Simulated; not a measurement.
## Li2W in the C11b ordering: lattice stability ahead of a resistivity run

The plan: relax Li2W in the C11b ordering, check its phonons, and, if the lattice is stable, compute its Eliashberg function and ρ(T).

Main program and level: unnamed code; DFT PBE, scalar-relativistic, plane waves, PAW.

This is a report of a sequence of runs, with most program output left out.

The structure was built from a prototype and need not be the compound's stable phase.

## Step 1: The structure

Symmetry: I4/mmm, No. 139, tetragonal system. Conventional cell: a = 3.387 Å, b = 3.387 Å, c = 10.161 Å, α = 90.00°, β = 90.00°, γ = 90.00°. W has 8 Li at 2.93 Å nearest. Nearest to Li lie 4 W at 2.93 Å and 4 Li at 2.93 Å. Farther neighbours are not listed.

As a file:

```cif
data_structure
_symmetry_space_group_name_H-M 'P 1'
_symmetry_Int_Tables_number 1
_cell_length_a 3.3871
_cell_length_b 3.3871
_cell_length_c 5.6168
_cell_angle_alpha 72.452
_cell_angle_beta 72.452
_cell_angle_gamma 90.000
_cell_volume 58.29
loop_
_atom_site_label
_atom_site_type_symbol
_atom_site_fract_x
_atom_site_fract_y
_atom_site_fract_z
_atom_site_occupancy
W1 W 0.00000 0.00000 0.00000 1
Li2 Li 0.66667 0.66667 0.66667 1
Li3 Li 0.33333 0.33333 0.33333 1
```

## Step 2: Rough relaxation

The start is far from rest, so a relaxation with loose thresholds does the first part.

input.yaml

```yaml
crystal:
  lattice:
    - [3.38707, 0.0, 0.0]
    - [0.0, 3.38707, 0.0]
    - [1.69353, 1.69353, 5.0806]
  atoms:
    - { symbol: W, position: [0.0, 0.0, 0.0] }
    - { symbol: Li, position: [0.66666667, 0.66666667, 0.66666667] }
    - { symbol: Li, position: [0.33333333, 0.33333333, 0.33333333] }
kpoints:
  mp_grid: { grid: [6, 6, 6] }
hamiltonian:
  xc: pbe
scf:
  occupations: { method: gaussian, width: 0.1 }
output:
  forces: true
  stress: true
  eigenvalues: true
relax:
  adjacent_minimum: "off"
  f_tol: 0.05
  max_steps: 80
  cell: { stress_tol: 0.5 }
```

Run with:

```console
dft run input.yaml --threads 4 --pin off --max-ram 8192MiB --backend cpu --events-out ev --progress --plain --runs-dir out
```

It took 16 s on 4 threads of Arm Neoverse N1, shared host; peak memory 0.35 GiB; 56 s of CPU time.

Relaxation path:

```csv
step,energy less that of the first step (eV),largest force component (eV/Å),pressure (GPa),volume (Å³)
1,0.0000,0.1628,-13.17,58.29
2,-0.6461,0.3087,-11.69,52.43
3,-1.2507,0.2960,-9.34,47.62
4,-1.7376,0.1233,-4.80,43.42
5,-2.0047,0.0941,2.57,40.21
6,-2.1047,0.1256,2.25,41.16
7,-2.1802,0.0295,2.22,42.35
8,-2.2217,0.1236,0.09,43.95
9,-2.2443,0.0650,0.58,44.90
10,-2.2684,0.1112,-0.03,45.74
11,-2.2287,0.0445,3.02,44.64
12,-2.2757,0.0121,-0.47,45.91
13,-2.2584,0.1687,2.23,44.24
14,-2.2762,0.0042,0.07,45.65
15*,-2.3360,0.0018,1.65,45.65
16,-2.3472,0.0067,1.44,45.98
17,-2.3606,0.0124,0.96,46.53
18,-2.3735,0.0086,0.57,47.29
19,-2.3787,0.0013,0.08,48.18
20*,-2.3791,0.0015,0.08,48.18
```

Relaxation steps marked * repeat the geometry before them on a plane-wave basis chosen anew for their cell, so energy and pressure can jump there. Relaxation steps 11, 13 were tried and not accepted.

The run keeps the 16 symmetry operations that it works with, so distortions that break them were not tested.

```csv
cell as run,before,after,change
a (Å),3.387,2.586,-23.6 %
b (Å),3.387,2.586,-23.6 %
c (Å),5.617,7.433,+32.3 %
α (°),72.45,79.98,+10.4 %
β (°),72.45,79.98,+10.4 %
volume (Å³/atom),19.43,16.06,-17.3 %
```

The atoms that moved most (Å, as changes of fractional coordinates times the final cell):

```csv
atom,dx,dy,dz,length
Li2,0.000,0.000,0.117,0.117
Li3,0.000,0.000,-0.117,0.117
```

The relaxed structure:

```cif
data_structure
_symmetry_space_group_name_H-M 'P 1'
_symmetry_Int_Tables_number 1
_cell_length_a 2.5861
_cell_length_b 2.5861
_cell_length_c 7.4332
_cell_angle_alpha 79.982
_cell_angle_beta 79.982
_cell_angle_gamma 90.000
_cell_volume 48.18
loop_
_atom_site_label
_atom_site_type_symbol
_atom_site_fract_x
_atom_site_fract_y
_atom_site_fract_z
_atom_site_occupancy
W1 W 0.00000 0.00000 0.00000 1
Li2 Li 0.65858 0.65858 0.68284 1
Li3 Li 0.34142 0.34142 0.31716 1
```

This step gave:

* pressure: 0.07939 GPa
* volume per atom: 16.06 Å³
* metallic on mesh: yes
* gap on the k-mesh: 0 eV

The largest force is now 0.0015 eV/Å and the largest stress component 0.19 GPa.

## Step 3: Relaxation

Lattice constant and positions set the bands and the force constants, so the cell is relaxed first.

input.yaml

```yaml
crystal:
  lattice:
    - [2.5860508714, 0.0, 1.2725e-06]
    - [0.0, 2.5860508714, 1.2725e-06]
    - [1.2930218905, 1.2930218905, 7.2047634739]
  atoms:
    - { symbol: W, position: [0.0, 0.0, 0.0] }
    - { symbol: Li, position: [0.6585792857, 0.6585792857, 0.6828414286] }
    - { symbol: Li, position: [0.3414207143, 0.3414207143, 0.3171585714] }
kpoints:
  mp_grid: { grid: [12, 12, 12] }
hamiltonian:
  xc: pbe
scf:
  occupations: { method: gaussian, width: 0.1 }
output:
  forces: true
  stress: true
  eigenvalues: true
  write_density: true
  write_potential: true
  elf: true
  volumetric_format: npy
relax:
  adjacent_minimum: "off"
  f_tol: 0.005
  max_steps: 80
  cell: { stress_tol: 0.05 }
```

The job ended after 12 s (4 threads; peak memory 0.43 GiB).

The steps of the relaxation:

```csv
step,energy less that of the first step (eV),largest force component (eV/Å),pressure (GPa),volume (Å³)
1,0.0000,0.0056,0.66,48.18
2,-0.0004,0.0031,-0.45,49.06
3,-0.0009,0.0016,0.00,48.73
4,-0.0010,0.0016,0.00,48.73
```

The log counts 1 steps on a newly chosen plane-wave basis, not all of them marked here; energy and pressure can jump at such steps.

```csv
"conventional cell, symmetrised",before,after,change
a (Å),2.586,2.592,+0.2 %
b (Å),2.586,2.592,+0.2 %
c (Å),14.410,14.500,+0.6 %
volume (Å³/atom),16.06,16.24,+1.1 %
```

The relaxed structure:

```cif
data_structure
_symmetry_space_group_name_H-M 'P 1'
_symmetry_Int_Tables_number 1
_cell_length_a 2.5925
_cell_length_b 2.5925
_cell_length_c 7.4784
_cell_angle_alpha 80.018
_cell_angle_beta 80.018
_cell_angle_gamma 90.000
_cell_volume 48.73
loop_
_atom_site_label
_atom_site_type_symbol
_atom_site_fract_x
_atom_site_fract_y
_atom_site_fract_z
_atom_site_occupancy
W1 W 0.00000 0.00000 0.00000 1
Li2 Li 0.65801 0.65801 0.68397 1
Li3 Li 0.34199 0.34199 0.31603 1
```

Numbers from this step:

```yaml
pressure: -0.004741 GPa
volume_per_atom: 16.24 Å³
```

Valence density in the ac plane of the cell as run, not the conventional one, at fractional y = 0.342, with atoms of Li within 0.2 Å of it. It is the smooth field of the valence electrons, not physical close to the nuclei.

Values in e/Å³, 24 rows by 13 columns, each cell a mean:
```
1.4 1.3 0.9 0.6 0.4 0.3 0.3 0.3 0.3 0.3 0.5 0.8 1.2
0.9 0.9 0.7 0.5 0.4 0.3 0.2 0.2 0.2 0.3 0.4 0.5 0.7
0.4 0.4 0.4 0.3 0.3 0.2 0.2 0.2 0.2 0.2 0.2 0.3 0.4
0.2 0.2 0.2 0.2 0.2 0.2 0.2 0.2 0.2 0.2 0.2 0.2 0.2
0.2 0.2 0.2 0.2 0.1 0.1 0.1 0.1 0.1 0.1 0.1 0.1 0.1
0.1 0.1 0.1 0.1 0.1 0.1 0.1 0.1 0.1 0.1 0.1 0.1 0.1
0.1 0.1 0.1 0.1 0.1 0.1 0.1 0.1 0.1 0.1 0.1 0.1 0.1
0.1 0.1 0.1 0.1 0.1 0.1 0.1 0.1 0.1 0.1 0.1 0.1 0.1
0.1 0.1 0.1 0.1 0.1 0.1 0.1 0.1 0.1 0.1 0.1 0.1 0.1
0.1 0.1 0.1 0.1 0.1 0.1 0.1 0.1 0.1 0.1 0.1 0.1 0.1
0.1 0.1 0.1 0.1 0.1 0.1 0.1 0.1 0.1 0.1 0.1 0.1 0.1
0.1 0.1 0.1 0.1 0.1 0.1 0.1 0.1 0.1 0.1 0.1 0.1 0.1
0.1 0.1 0.1 0.1 0.1 0.1 0.1 0.1 0.1 0.1 0.1 0.1 0.1
0.1 0.1 0.1 0.1 0.1 0.1 0.1 0.1 0.1 0.1 0.1 0.1 0.1
0.1 0.1 0.3 0.9 1.4 1.0 0.3 0.1 0.1 0.1 0.1 0.1 0.1
0.1 0.1 0.9 3.6 6.2 5.5 2.4 0.4 0.1 0.1 0.1 0.1 0.1
0.1 0.1 0.7 3.4 6.8 6.9 3.6 0.8 0.1 0.1 0.1 0.1 0.1
0.1 0.1 0.2 0.6 1.6 2.0 1.1 0.3 0.1 0.1 0.1 0.1 0.1
0.1 0.1 0.1 0.1 0.2 0.2 0.2 0.1 0.1 0.1 0.1 0.1 0.1
0.2 0.2 0.1 0.1 0.1 0.1 0.1 0.1 0.1 0.2 0.2 0.2 0.2
0.2 0.2 0.2 0.2 0.2 0.2 0.2 0.2 0.2 0.2 0.2 0.2 0.3
0.4 0.4 0.3 0.3 0.2 0.2 0.2 0.2 0.2 0.3 0.3 0.4 0.4
0.8 0.7 0.5 0.4 0.3 0.3 0.2 0.2 0.3 0.3 0.4 0.6 0.8
1.3 1.2 0.8 0.5 0.4 0.3 0.3 0.3 0.3 0.4 0.5 0.8 1.2
```
Columns run along a (2.6 Å), rows up along c (7.5 Å). Atoms in or near the plane, at fractional coordinates: Li at (0.34, 0.32).

ELF in the ac plane of the cell as run, not the conventional one, at fractional y = 0.342, with atoms of Li within 0.2 Å of it. It is the smooth field of the valence electrons, not physical close to the nuclei.

Ten even steps from '_' (0.04 × 1e-1) to '@' (9.93 × 1e-1), each cell a mean:
```
====--::::::--==--::::::==
----::::::::--==--::::::--
::::::::::----====--::::::
------------========------
==========------------====
==++++====::....__....::--
--==++==--..__________..::
--======--..____________..
--========--....______..::
==++++++++==----::::::::--
++**********++++++==++++++
****++++++++**************
==--::::::::--==++++**++++
..____________..::======--
____..==++==..____..::::..
____++@@@@@@%%::____..::__
____--%%@@@@@@--____..--..
::____::==++--____..--====
==--..__________..::==++++
++====--::::::----====++++
==========================
----------======----------
----::::::--====--::::::--
====--::::--==--::::::--==
```
Columns run along a (2.6 Å), rows up along c (7.5 Å). Atoms in or near the plane, at fractional coordinates: Li at (0.34, 0.32).

Electrostatic potential energy in the ac plane of the cell as run, not the conventional one, at fractional y = 0.342, with atoms of Li within 0.2 Å of it. With pseudopotentials it is smooth inside the atoms' cores, unlike the true potential.

Ten even steps from '_' (-17 eV) to '@' (11 eV), each cell a mean:
```
____::==**%%@@@@%%##++--..
::::--++##%%@@@@@@%%##++--
******##%%%%@@@@@@@@%%####
%%%%%%%%@@@@@@@@@@@@@@@@%%
@@@@@@@@@@@@@@@@@@@@@@@@@@
@@@@@@@@@@@@%%%%%%%%%%@@@@
@@@@@@@@@@@@%%%%####%%%%@@
@@@@@@@@@@@@%%%%####%%%%@@
@@@@@@@@@@@@@@%%%%%%%%%%@@
@@@@@@@@@@@@@@@@@@@@@@@@@@
@@@@@@@@@@@@@@@@@@@@@@@@@@
@@@@@@@@@@@@@@@@@@@@@@@@@@
@@@@@@@@@@@@@@@@@@@@@@@@@@
@@%%%%######%%%%@@@@@@@@@@
%%##==::..::==##%%@@@@@@@@
%%++..________--##%%@@@@%%
%%**::________..**%%%%@@%%
@@%%**--....::==##%%@@@@@@
@@@@%%%%##****%%%%@@@@@@@@
@@@@@@@@@@@@@@@@@@@@@@@@@@
%%@@@@@@@@@@@@@@@@@@@@@@%%
####%%%%@@@@@@@@@@%%%%####
--==++##%%@@@@@@%%##**==--
__..--++##%%@@@@%%##++::..
```
Columns run along a (2.6 Å; values clipped at the 3rd and 97th percentile), rows up along c (7.5 Å). Atoms in or near the plane, at fractional coordinates: Li at (0.34, 0.32).

The largest force is now 0.0016 eV/Å and the largest stress component 0.013 GPa.

## Step 4: Relaxing tightly for phonons

Phonons are second derivatives about the minimum, so the remaining forces must be small: the thresholds are tightened.

input.yaml

```yaml
crystal:
  lattice:
    - [2.5924834401, 0.0, 1.2757e-06]
    - [0.0, 2.5924834401, 1.2757e-06]
    - [1.2962381525, 1.2962381525, 7.2502385437]
  atoms:
    - { symbol: W, position: [0.0, 0.0, 0.0] }
    - { symbol: Li, position: [0.658012881, 0.658012881, 0.683974238] }
    - { symbol: Li, position: [0.341987119, 0.341987119, 0.316025762] }
kpoints:
  mp_grid: { grid: [12, 12, 12] }
hamiltonian:
  xc: pbe
scf:
  occupations: { method: methfessel_paxton, width: 0.2 }
output:
  forces: true
  stress: true
  eigenvalues: true
relax:
  adjacent_minimum: "off"
  f_tol: 0.001
  max_steps: 60
  cell: { stress_tol: 0.01 }
```

Elapsed: 11 s, on 4 threads; peak memory 0.43 GiB.

Little changed from the start: no atom moved by 0.005 Å and no cell edge by 0.1 %.

Numbers from this step:

```
pressure        : -0.003535 GPa
volume per atom : 16.25 Å³
```

The largest force is now 2.3e-4 eV/Å and the largest stress component 0.0092 GPa, small enough for phonons.

## Step 5: Phonons by linear response: q 2×2×2, k 6×6×6

Before any scattering is computed, the phonons show whether the structure is a minimum.

input.yaml

```yaml
crystal:
  lattice:
    - [2.59189315, 0.0, 1.2754e-06]
    - [0.0, 2.59189315, 1.2754e-06]
    - [1.2959430048, 1.2959430048, 7.2555490578]
  atoms:
    - { symbol: W, position: [0.0, 0.0, 0.0] }
    - { symbol: Li, position: [0.6580616046, 0.6580616046, 0.6838767909] }
    - { symbol: Li, position: [0.3419383954, 0.3419383954, 0.3161232091] }
kpoints:
  mp_grid: { grid: [6, 6, 6] }
hamiltonian:
  xc: pbe
scf:
  occupations: { method: methfessel_paxton, width: 0.2 }
output:
  eigenvalues: true
phonons:
  method: dfpt
  qmesh: [2, 2, 2]
  temperatures: { t_max: 1000, t_step: 50 }
  qpath:
    path:
      - [[0.0, 0.0, 0.0], [0.5, 0.5, 0.5], [0.5, 0.5, 0.75], [0.5, 0.0, 0.5], [0.0, 0.0, 0.0], [0.0, 0.0, 0.5], [0.48404842, 0.0, 0.74202421]]
      - [[0.51595158, 0.0, 0.25797579], [0.0, 0.0, 0.0]]
      - [[0.5, 0.5, 0.5], [0.51595158, 0.48404842, 0.5]]
      - [[0.48404842, 0.48404842, 0.98404842], [0.0, 0.0, 0.5]]
    npoints: 10
```

The job ended after 72 s (4 threads; peak memory 0.53 GiB).

This step gave:

| Quantity | Value |
| --- | --- |
| share of imaginary modes in the plain interpolation between solved wavevectors | 0.0194 |
| highest frequency, solved or plainly interpolated | 445.1 cm⁻¹ |

Solved on the 2×2×2 mesh alone; all other wavevectors are interpolated. Phonon branches along the path, in cm⁻¹:

```csv
point,branch 1,branch 2,branch 3,branch 4,branch 5,branch 6,branch 7,branch 8,branch 9
Γ,0,0,0,195,195,195,195,298,358
halfway,106,109,129,294,313,316,327,334,336
X,138,149,156,276,290,424,425,444,445
halfway,140,147,156,277,290,424,425,444,445
P,144,144,156,278,289,424,424,444,444
halfway,100,147,150,292,303,319,322,430,432
N,-24,123,139,140,157,305,315,426,427
halfway,-28,101,114,162,173,299,322,336,343
Γ,0,0,0,195,195,195,195,298,358
halfway,14,14,30,183,183,206,206,305,349
M,20,20,42,178,178,211,211,319,330
halfway,-22,95,112,159,178,305,315,333,335
S,-24,124,138,140,156,304,317,425,427
jump to S0,-24,124,138,140,156,304,317,425,427
halfway,-29,104,117,161,171,299,325,341,345
Γ,0,0,0,195,195,195,195,298,358
jump to X,138,149,156,276,290,424,425,444,445
halfway,138,149,156,276,290,424,424,444,445
R,138,149,156,276,291,424,424,443,444
jump to G,138,149,156,276,291,424,424,443,444
halfway,100,109,119,293,310,314,322,330,331
M,20,20,42,178,178,211,211,319,330
```

Lowest modes at the softest wavevector of the mesh. Modes at q = (0.500, 0.000, 0.000), with each element's share of the kinetic energy (negative means imaginary):

```csv
mode,frequency (cm⁻¹),W %,Li %
1,-24.2,100,0
2,123.3,0,100
3,138.8,99,1
4,140.3,0,100
5,156.6,100,0
6,305.1,0,100
```

Displacements in mode 1 (-24.2 cm⁻¹), the largest set to 1, in the home cell:
```
W1  0.00 1.00 0.00
Li2 0.00 0.00 0.00
Li3 0.00 0.00 0.00
```

Displacements in mode 6 (305.1 cm⁻¹), the largest set to 1, in the home cell:
```
W1   0.00  0.00  0.01
Li2  0.10  0.00 -1.00
Li3 -0.10  0.00  1.00
```

Among the solved wavevectors the lowest mode, translations apart, is -24.2 cm⁻¹, imaginary.

(Part 1 of 2 ends here.)

[Logs are printed without paths, hosts, clocks, repeated set-up lines and the standing remarks that a program may print on its own settings, such as how far it seeks lower states.]

[Hosts, paths, dates, database ids (printed as entryN), source tags and the programs' standing remarks are cut or masked in the printed files.]
